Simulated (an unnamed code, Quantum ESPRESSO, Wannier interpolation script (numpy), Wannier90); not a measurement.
# Turning the moments of free-standing square Co monolayer, spacing 3.0 A, part 2 of 2

Aim: see how the Hall vector of free-standing square Co monolayer, spacing 3.0 A follows the direction of the moments.

unnamed code; PBE, plane waves, spinors with spin–orbit coupling; Wannier interpolation.

So far. Step 5 (The state with spin–orbit coupling, the unnamed code): The run ends ferromagnetic, in the typed pattern. Step 6 (Wannier functions): The run wrote the overlaps, projections and energies for the next step.

### Step 7. Interpolation on dense meshes

Level of this step: Wannier interpolation of PBE plane-wave DFT on spinors with spin-orbit coupling, norm-conserving fully relativistic potentials; rigid bands, intrinsic parts; majority spin along the axis (Wannier interpolation script (numpy)).

The script again builds its own model from the overlaps and sums it.

Input file berry.in:

```
seed = w
model = projections
fermi_energy = -2.04792
temperature = 200
threads = 2
electrons = 9
moments = 1.996 0.000 0.000
meshes = 55 55 1  115 115 1  175 175 1
reduce_mesh = true
outer_window = -6.03 35.82
frozen_window = -6.03 0.95
subspace_iterations = 15
spread_steps = 150
start = atomic
l_leaves_out = 2  # p shells of the metals
broadening = 0.1
plane = -0.5 -0.5 -0.0  1 0 0  0 1 0
plane_points = 61
node_window = 0.2
node_mesh = 14
tight_binding_limit = true
bands_file = bands.tsv
path = 0 0 0  0 0.5 0  0.5 0.5 0  0 0 0
check_window = 1.5
```

On the command line:

```sh
$ python berry.py berry.in
```

What it wrote:

```text
Wannier interpolation of Berry-phase quantities

 bands 154, functions 18, k-points 25 (5 5 1), neighbours 6
 states in the outer window: 117 to 145; frozen: 12 to 14
 subspace: Omega_I = 14.2966 A^2 after 15 iterations; least singular value of the projections 2.06e-01; spread descent 27 steps; share on the trial orbitals 0.9655
 total spread 23.1592 A^2
   n      centre (A)                     spread (A^2)
   1    0.0000    0.0000    7.0000     2.0447
   2    0.0000    0.0000    7.0000     2.0447
   3    0.0000    0.0000    7.0000     3.1315
   4    0.0000    0.0000    7.0000     3.1315
   5    0.0000    0.0000    7.0000     1.8906
   6    0.0000    0.0000    7.0000     1.8906
[...]
sums are averaged over 8 operations of the point group (4 with time reversal)
 Fermi level of the model for 9 electrons at 200 K: -2.0691 eV (-21 meV from the typed one)

 bands on the path within 1.5 eV of the Fermi level: miss against the run's own, r.m.s. 37.9 meV, largest 353 meV (607 levels)
 model ready after 4 s

 anomalous Hall conductivity at the Fermi level (S/cm)
   mesh            T = 0: yz          zx          xy    |  T: yz          zx          xy       seconds   points summed
   55   55    1         -0.1         0.0         0.0  |         0.2         0.0         0.0       0.7      3025
  115  115    1         -0.1         0.0         0.0  |         0.0         0.0         0.0       0.9      3600
  175  175    1         -0.1         0.0         0.0  |         0.1         0.0         0.0       1.9      8100
 mesh 55 55 1: spin Hall z:xy x:yz y:zx     400.6       1.9       6.7; orbital     388.3    -100.6       2.1; Nernst  -0.002   0.000   0.000
 mesh 115 115 1: spin Hall z:xy x:yz y:zx     476.7       1.8       5.9; orbital     389.9    -100.9      -4.6; Nernst  -0.002   0.000   0.000
 mesh 175 175 1: spin Hall z:xy x:yz y:zx     473.8       1.9       5.8; orbital     389.2    -100.8      -4.8; Nernst  -0.001   0.000   0.000
 without the off-diagonal position elements, mesh 115 115 1, at T:         0.0         0.0         0.0
 largest part removed by the averaging on the shifted mesh 55 55 1 (noise of model and mesh): ahc 0, shc 3, ohc 1

 at the Fermi level, T = 200 K: states below 9.000, density of states 4.630 /eV a cell
 anomalous Nernst conductivity yz zx xy (A/(m K)):    -0.001     0.000     0.000
 plasma energies xx yy zz (eV):    3.176    3.122    0.000
 spin moment of the model (muB):    2.198    0.000    0.000
 orbital moment about the atoms (muB):   0.2576   0.0000   0.0000
 spin Hall conductivity ((hbar/e) S/cm); rows current, columns field
   x         0.0        0.0        0.0
             0.0        0.0        1.9
             0.0       -9.1        0.0
   y         0.0        0.0       -0.6
             0.0        0.0        0.0
             5.8        0.0        0.0
   z         0.0      473.8        0.0
          -472.3        0.0        0.0
             0.0        0.0        0.0
 orbital (atom-centred) Hall conductivity ((hbar/e) S/cm); rows current, columns field
   x         0.0        0.0        0.0
             0.0        0.0     -100.8
             0.0       29.2        0.0
   y         0.0        0.0      100.8
             0.0        0.0        0.0
            -4.8        0.0        0.0
   z         0.0      389.2        0.0
          -409.6        0.0        0.0
             0.0        0.0        0.0
[...]
curvature map on 61 x 61 points: largest |Omega| x y z (A^2)        0.9        0.8        0.0

 touching points of neighbouring bands within 0.2 eV: 4 found (0 s; the search isn't exhaustive)
    k (fractional)              lower band  E-EF (eV)  Chern number
  -0.0173   0.0000   0.0000        9       0.013 line or unresolved
  -0.4278   0.0000   0.0000        8       0.070 line or unresolved
   0.0173   0.0000   0.0000        9       0.013 line or unresolved
   0.0000  -0.3929   0.0000        9       0.067 line or unresolved

 done after 8 s
```

Run time: 8.8 s. Hardware: 2 threads of Arm Neoverse V2, shared host; peak memory 0.31 GiB.

Counting electrons on the dense mesh moves the Fermi energy by -21 meV from the typed one; the mesh and smearing of the self-consistent run and the miss of the model all enter. All sums of the script use the moved value.

The model follows the run's bands within 1.5 eV of the Fermi energy to 38 meV r.m.s. and 353 meV at worst, inside the 50 and 400 meV that were set as limits.

The magnetic point group allows no Hall current in the plane, so the Hall and Nernst sums vanish at every filling.

### Step 8. The runs together

| run | Hall conductance, xy (e²/h) | miss along the path near the Fermi energy, r.m.s. (eV) |
| --- | --- | --- |
| spin along (0.00, 0.00, 1.00) | 0.362 | 0.0390 |
| spin along (1.00, 0.00, 0.00) | 0 | 0.0379 |

### Step 9. Outcome

```
Hall conductance, xy, spin along (0.00, 0.00, 1.00) : 0.362 e²/h, in doubt
Hall conductance, xy, spin along (1.00, 0.00, 0.00) : 0 e²/h
```

**Reading.** The sheet's Hall conductance is 0.362 e²/h with the spin along the normal and 0 e²/h with it in the plane, where the symmetry of this direction forbids it at every filling. In doubt for spin along (0.00, 0.00, 1.00): the Hall value (on a common mesh the model from a second program gives -0.634 against 0.362 for one component) and the spin Hall value (on a common mesh the model from a second program gives -0.363 against 0.127 for one component). The key l_leaves_out is set in some of the runs alone, so the orbital Hall values in their logs rest on different operators. Some of the Wannier steps also ran the program's own minimisation, which isn't used in the sums. The free energy is lowest for spin along (0.00, 0.00, 1.00), by 0.14 meV a cell; on these meshes that difference is a rough guide at best. Only the intrinsic part is computed; wherever there are carriers, scattering adds side-jump and skew parts of either sign. The typed magnetic state was kept; it was not shown to be the lowest, and a real sample may order otherwise. The atoms were not relaxed.

[Logs and program files are shortened in this print: banners, set-up blocks, solver, clock and traceback lines can be left out without a mark of their own.]

[Logs are printed without paths, hosts, clocks, repeated set-up lines and the standing remarks that a program may print on its own settings, such as how far it seeks lower states.]

[Hosts, paths, dates, database ids (printed as entryN), source tags and the programs' standing remarks are cut or masked in the printed files.]

[Where a cell is said to come from a database of computed structures, the database is the Materials Project.]

[Lattice constants of own cells that a recipe calls measured were typed without a cited source.]

[This study's Quantum ESPRESSO runs used version 7.5.]
